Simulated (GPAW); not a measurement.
Records of electronic-structure calculations.

### 1T-NiCl2 monolayer: simulated STM images

The cell holds 3 atoms: 2 Cl and 1 Ni. Cell: a = 3.498 Å, b = 3.498 Å, c = 20.622 Å, α = 90.0°, β = 90.0°, γ = 120.0°. Vacuum lies along c.

* method: GPAW, PAW setups; slab in vacuum (and 1 further level or step)
* program: GPAW 26.7.0
* settings of one run: mode pw, cutoff 400 eV, PBE, k mesh (9, 9), fermi-dirac smearing, smearing width 0.05 eV, nbands 160, dipole on, probe 6.8 Å, height 4 Å, vac 9 Å, STM (-1.5, 2) V, collinear spin, starting moments 0 2 0 μB
* cost: 3 runs, 23 min in all on 1 thread of Intel Xeon Platinum 8259CL at 2.50GHz (Skylake/Cascade Lake), shared host (the runs of this entry)
* notes: The images are of Tersoff-Hamann type: an s-wave tip, no tip-sample forces, heights closer than in a microscope. One magnetic start was tried; another order may lie lower. The layer’s cell and atoms come from the relaxation; spin-orbit coupling and temperature are left out.
* work function, upper and lower face (Fermi level placed in the gap by the smearing): 6.033 and 6.040 eV
* ionisation energy from the upper face (highest filled level on the mesh): 6.61 eV
* electron affinity from the upper face (lowest empty Kohn-Sham level on the mesh): 5.39 eV
* dipole along the normal: 4.0e-4 e Å
* corrugation at -1.5 V: 0.183 Å
* corrugation at 2 V: 0.132 Å

The corrugation at constant current is largest at -1.5 V, where the tip height varies by 0.18 Å over the cell. Negative sample bias images filled states, positive bias empty ones. The levels nearest the Fermi level on the mesh lie 1.23 eV apart, so the slab is gapped there: the smearing puts the Fermi level inside the gap, and from either face the ionisation energy is the work function plus 0.58 eV. Both are Kohn-Sham levels on the mesh, and semilocal gaps are too small, so the affinity tends to come out too large and the ionisation energy too small.

[Hosts, paths, dates, database ids (printed as entryN), source tags and the programs' standing remarks are cut or masked in the printed files.]
